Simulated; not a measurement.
## One crystal, many levels of theory: HfS2 (1T monolayer)

Aim: the gap of HfS2 (1T monolayer) at several levels of theory on one structure, with the time that each takes.

Calculated with an electronic-structure code; density functionals, hybrids and G0W0, plane waves, PAW.

This is a report of a sequence of runs, with most program output left out.

### 1. The starting structure

The cell holds 3 atoms: 1 Hf and 2 S. Cell: a = 3.622 Å, b = 3.622 Å, c = 29.000 Å, α = 90.0°, β = 90.0°, γ = 120.0°. Vacuum lies along c.

Coordinates:

```cif
data_structure
_symmetry_space_group_name_H-M 'P 1'
_symmetry_Int_Tables_number 1
_cell_length_a 3.6222
_cell_length_b 3.6222
_cell_length_c 29.0000
_cell_angle_alpha 90.000
_cell_angle_beta 90.000
_cell_angle_gamma 120.000
_cell_volume 329.51
loop_
_atom_site_label
_atom_site_type_symbol
_atom_site_fract_x
_atom_site_fract_y
_atom_site_fract_z
_atom_site_occupancy
Hf1 Hf 0.00000 0.00000 0.50000 1
S2 S 0.33333 0.66667 0.55010 1
S3 S 0.66667 0.33333 0.44990 1
```

The structure was relaxed with PBE-D3(BJ). At the settings of the band run the largest force is still 0.07 eV/Å. The runs that relaxed it are not among those shown. Spin-orbit coupling is left out unless a step names it. The Coulomb interaction is cut off across the vacuum.

### 2. PBE on the 6×6×1 mesh

The cheap functional maps the bands first; the places of the edges decide which points the dearer methods must see.

This step: DFT, PBE, plane waves, PAW; PAW set soft_1.

input.yaml

```yaml
crystal:
  lattice:
    - [3.6221838344, 0.0, 0.0]
    - [-1.8110919172, 3.1369032178, 0.0]
    - [0.0, 0.0, 29.0]
  atoms:
    - { symbol: Hf, position: [0.0, 0.0, 0.5] }
    - { symbol: S, position: [0.3333333333, 0.6666666667, 0.5501038486] }
    - { symbol: S, position: [0.6666666667, 0.3333333333, 0.4498961514] }
  periodic: [true, true, false]
kpoints:
  mp_grid: { grid: [6, 6, 1] }
  band_path:
    path:
      - [0, 0, 0]
      - [0.5, 0, 0]
      - [0.3333333333333, 0.3333333333333, 0]
      - [0, 0, 0]
    npoints: 10
hamiltonian:
  xc: pbe
  pseudopotentials: { kind: paw, paw: { folder: soft_1 } }
scf:
  occupations: { method: fermi_dirac, width: 0.02 }
  n_extra_bands: 5
output:
  eigenvalues: true
  forces: true
  stress: true
  write_density: true
  write_potential: true
  elf: true
  volumetric_format: npy
```

The run is started by

```console
$ dft run input.yaml --threads 3 --pin off --max-ram 92160MiB --backend cuda --events-out ev --progress --plain --runs-dir out --devices 1 --max-vram 13GiB
```

Run time: 4.2 s. Hardware: 1 × NVIDIA H100 80GB HBM3 (shared by 6 runs) with 3 threads of AMD EPYC 7R13 (Zen 3), shared host; peak memory 1 GiB.

Numbers from this step:

```
filled bands                    : 19
gap                             : 1.219 eV
valence top at                  : Γ
conduction bottom at            : M
least direct gap                : 2.051 eV
cell height                     : 29.00 Å
thickness between outer atoms   : 2.906 Å
ionisation potential (top face) : 6.341 eV
electron affinity (top face)    : 5.122 eV
```

The gap is indirect, with the least direct gap 0.83 eV higher.

### 3. PBE+SOC on the 6×6×1 mesh

The many-body steps leave out spin-orbit coupling, so its effect is taken from a two-component run, with twice the bands.

This step: DFT, PBE with spin-orbit coupling, plane waves, PAW; PAW set soft_1.

input.yaml

```yaml
crystal:
  lattice:
    - [3.6221838344, 0.0, 0.0]
    - [-1.8110919172, 3.1369032178, 0.0]
    - [0.0, 0.0, 29.0]
  atoms:
    - { symbol: Hf, position: [0.0, 0.0, 0.5] }
    - { symbol: S, position: [0.3333333333, 0.6666666667, 0.5501038486] }
    - { symbol: S, position: [0.6666666667, 0.3333333333, 0.4498961514] }
  periodic: [true, true, false]
kpoints:
  mp_grid: { grid: [6, 6, 1] }
  band_path:
    path: [[0.0, 0.0, 0.0], [0.5, 0.0, 0.0], [0.3333333333, 0.3333333333, 0.0]]
    npoints: 1
hamiltonian:
  xc: pbe
  pseudopotentials: { kind: paw_fr, paw: { folder: soft_1 } }
scf:
  occupations: { method: fermi_dirac, width: 0.02 }
  n_extra_bands: 10
magnetization:
  noncollinear: true
  spin_orbit: true
output:
  eigenvalues: true
  forces: true
  stress: true
```

It took 6.6 s on 1 × NVIDIA H100 80GB HBM3 (shared by 6 runs) with 3 threads; peak memory 1.1 GiB; 8.8 s of CPU time.

This step gave:

| Property | Result |
| --- | --- |
| gap | 1.157 eV |
| valence top at | Γ |
| conduction bottom at | M |
| least direct gap | 1.960 eV |
| cell height | 29.00 Å |
| thickness between outer atoms | 2.906 Å |
| ionisation potential (top face) | 6.274 eV |
| electron affinity (top face) | 5.117 eV |

The gap stands −0.06 eV against PBE.

### 4. HSE06 on the 6×6×1 mesh

HSE06 mixes in a quarter of exact exchange at short range. Exchange couples all pairs of k points, which makes a full band path dear, so levels are read on the mesh and at chosen points.

This step: DFT, HSE06, plane waves, PAW; PAW set soft_1.

input.yaml, the sections that differ from step 3:

```yaml
hamiltonian:
  xc: hse06
  pseudopotentials: { kind: paw, paw: { folder: soft_1 } }
scf:
  occupations: { method: fixed }
  n_extra_bands: 5
output:
  eigenvalues: true
  write_density: true
  write_potential: true
  elf: true
  volumetric_format: npy
# crystal, kpoints: as in step 3
# magnetization: removed
```

Wall time 20 s (1 × NVIDIA H100 80GB HBM3 (shared by 6 runs) with 3 threads); peak memory 1.2 GiB.

Numbers from this step:

| Item | Value |
| --- | --- |
| gap | 2.057 eV |
| valence top at | Γ |
| conduction bottom at | M |
| least direct gap | 3.014 eV |
| ionisation potential (top face) | 6.992 eV |
| electron affinity (top face) | 4.934 eV |

The gap stands +0.84 eV against PBE.

### 5. G0W0@PBE, 6×6×1 mesh, 438 empty bands, screening to 70 eV, PAW set soft_1 files

Now the one-shot GW correction: screening in the RPA, then the self-energy of the levels asked for. This step takes PAW set soft_1 files.

This step: G0W0 on PBE, plane waves, PAW; PAW set soft_1.

input.yaml

```yaml
crystal:
  lattice:
    - [3.6221838344, 0.0, 0.0]
    - [-1.8110919172, 3.1369032178, 0.0]
    - [0.0, 0.0, 29.0]
  atoms:
    - { symbol: Hf, position: [0.0, 0.0, 0.5] }
    - { symbol: S, position: [0.3333333333, 0.6666666667, 0.5501038486] }
    - { symbol: S, position: [0.6666666667, 0.3333333333, 0.4498961514] }
  periodic: [true, true, false]
kpoints:
  mp_grid: { grid: [6, 6, 1] }
hamiltonian:
  xc: pbe
  pseudopotentials: { kind: paw, paw: { folder: soft_1 } }
scf:
  occupations: { method: fixed }
  convergence: { dr2_threshold: 1.0e-10 }
gw:
  n_empty_bands: 438
  ecut_chi: 70.0
  qp_bands: [v2, c2]
  qp_kpoints: band_edges
  screening: { model: contour_deformation }
```

It took 20 s on 1 × NVIDIA H100 80GB HBM3 (shared by 6 runs) with 3 threads; peak memory 1.8 GiB.

This step gave:

```
bands summed                                 : 457
plane waves in the screening matrix          : 477
G0W0 gap on the mesh                         : 2.375 eV
k of the valence top                         : 0, 0, 0
k of the conduction bottom                   : 0, -0.5, 0
starting gap on the mesh                     : 1.219 eV
least direct G0W0 gap on the computed points : 3.317 eV
```

The gap on the mesh goes from 1.22 eV to 2.37 eV, a correction of +1.16 eV. Between the two edge states, bare exchange in place of the xc potential would open the gap by 6.60 eV, and correlation takes back 5.44 eV.

### 6. Gap and cost by level

Times are wall times on 1 × NVIDIA H100 80GB HBM3 (shared by 6 runs) with 3 threads of AMD EPYC 7R13 (Zen 3), shared host, good to a factor of about two. G0W0 rows are gaps on the mesh, lowered by the amount that the mesh misses the start's edges, a rough step that assumes the same correction there, and left as they are where G0W0 moved an edge. Each GW time includes its own self-consistent start, and the row with a band path holds that path's cost.

```csv
level,mesh,"empty bands, cutoff",gap (eV),least direct gap (eV),time
PBE,6×6×1,-,1.22,2.05,4.2 s
PBE+SOC,6×6×1,-,1.16,1.96,6.6 s
HSE06,6×6×1,-,2.06,3.01,20 s
G0W0@PBE,6×6×1,"438, 70 eV",2.37,-,20 s
```

### 7. Results

```yaml
pbe: 1.22 eV
pbe_soc: 1.16 eV
hse06: 2.06 eV
g0w0_pbe: 2.37 eV (457 bands)
how_g0w0_is_read: gap on the mesh, lowered by the amount that the mesh misses the start's edges, a rough step that assumes the same correction there
known_limits: not at the basis limit; coarse mesh for a sheet; no spin-orbit coupling
```

In words: No functional comes within 0.25 eV of G0W0@PBE. Of the functionals, HSE06 lies nearest G0W0@PBE (−0.32 eV). Spin-orbit coupling changes the PBE gap by −0.06 eV; only rows marked SOC hold it. Bands and cutoff are finite, so the gap is not at the basis limit. The miss can reach some tenths of an eV and take either sign; the mesh is an error of its own. The mesh in the plane is coarse for a sheet; gap and any exciton binding can still move on denser ones.

[Paths, hosts, dates, memory and timing lines, banners, echoed tables and standing remarks are left out of the program output.]

[Logs are printed without paths, hosts, clocks, repeated set-up lines and the standing remarks that a program may print on its own settings, such as how far it seeks lower states.]

[Runs of the session that timed out or met a known fault of the program may be left out.]

[Cells called generated may have been cut or substituted from an entry of the Crystallography Open Database or the Materials Project.]

[Hosts, paths, dates, database ids (printed as entryN), source tags and the programs' standing remarks are cut or masked in the printed files.]
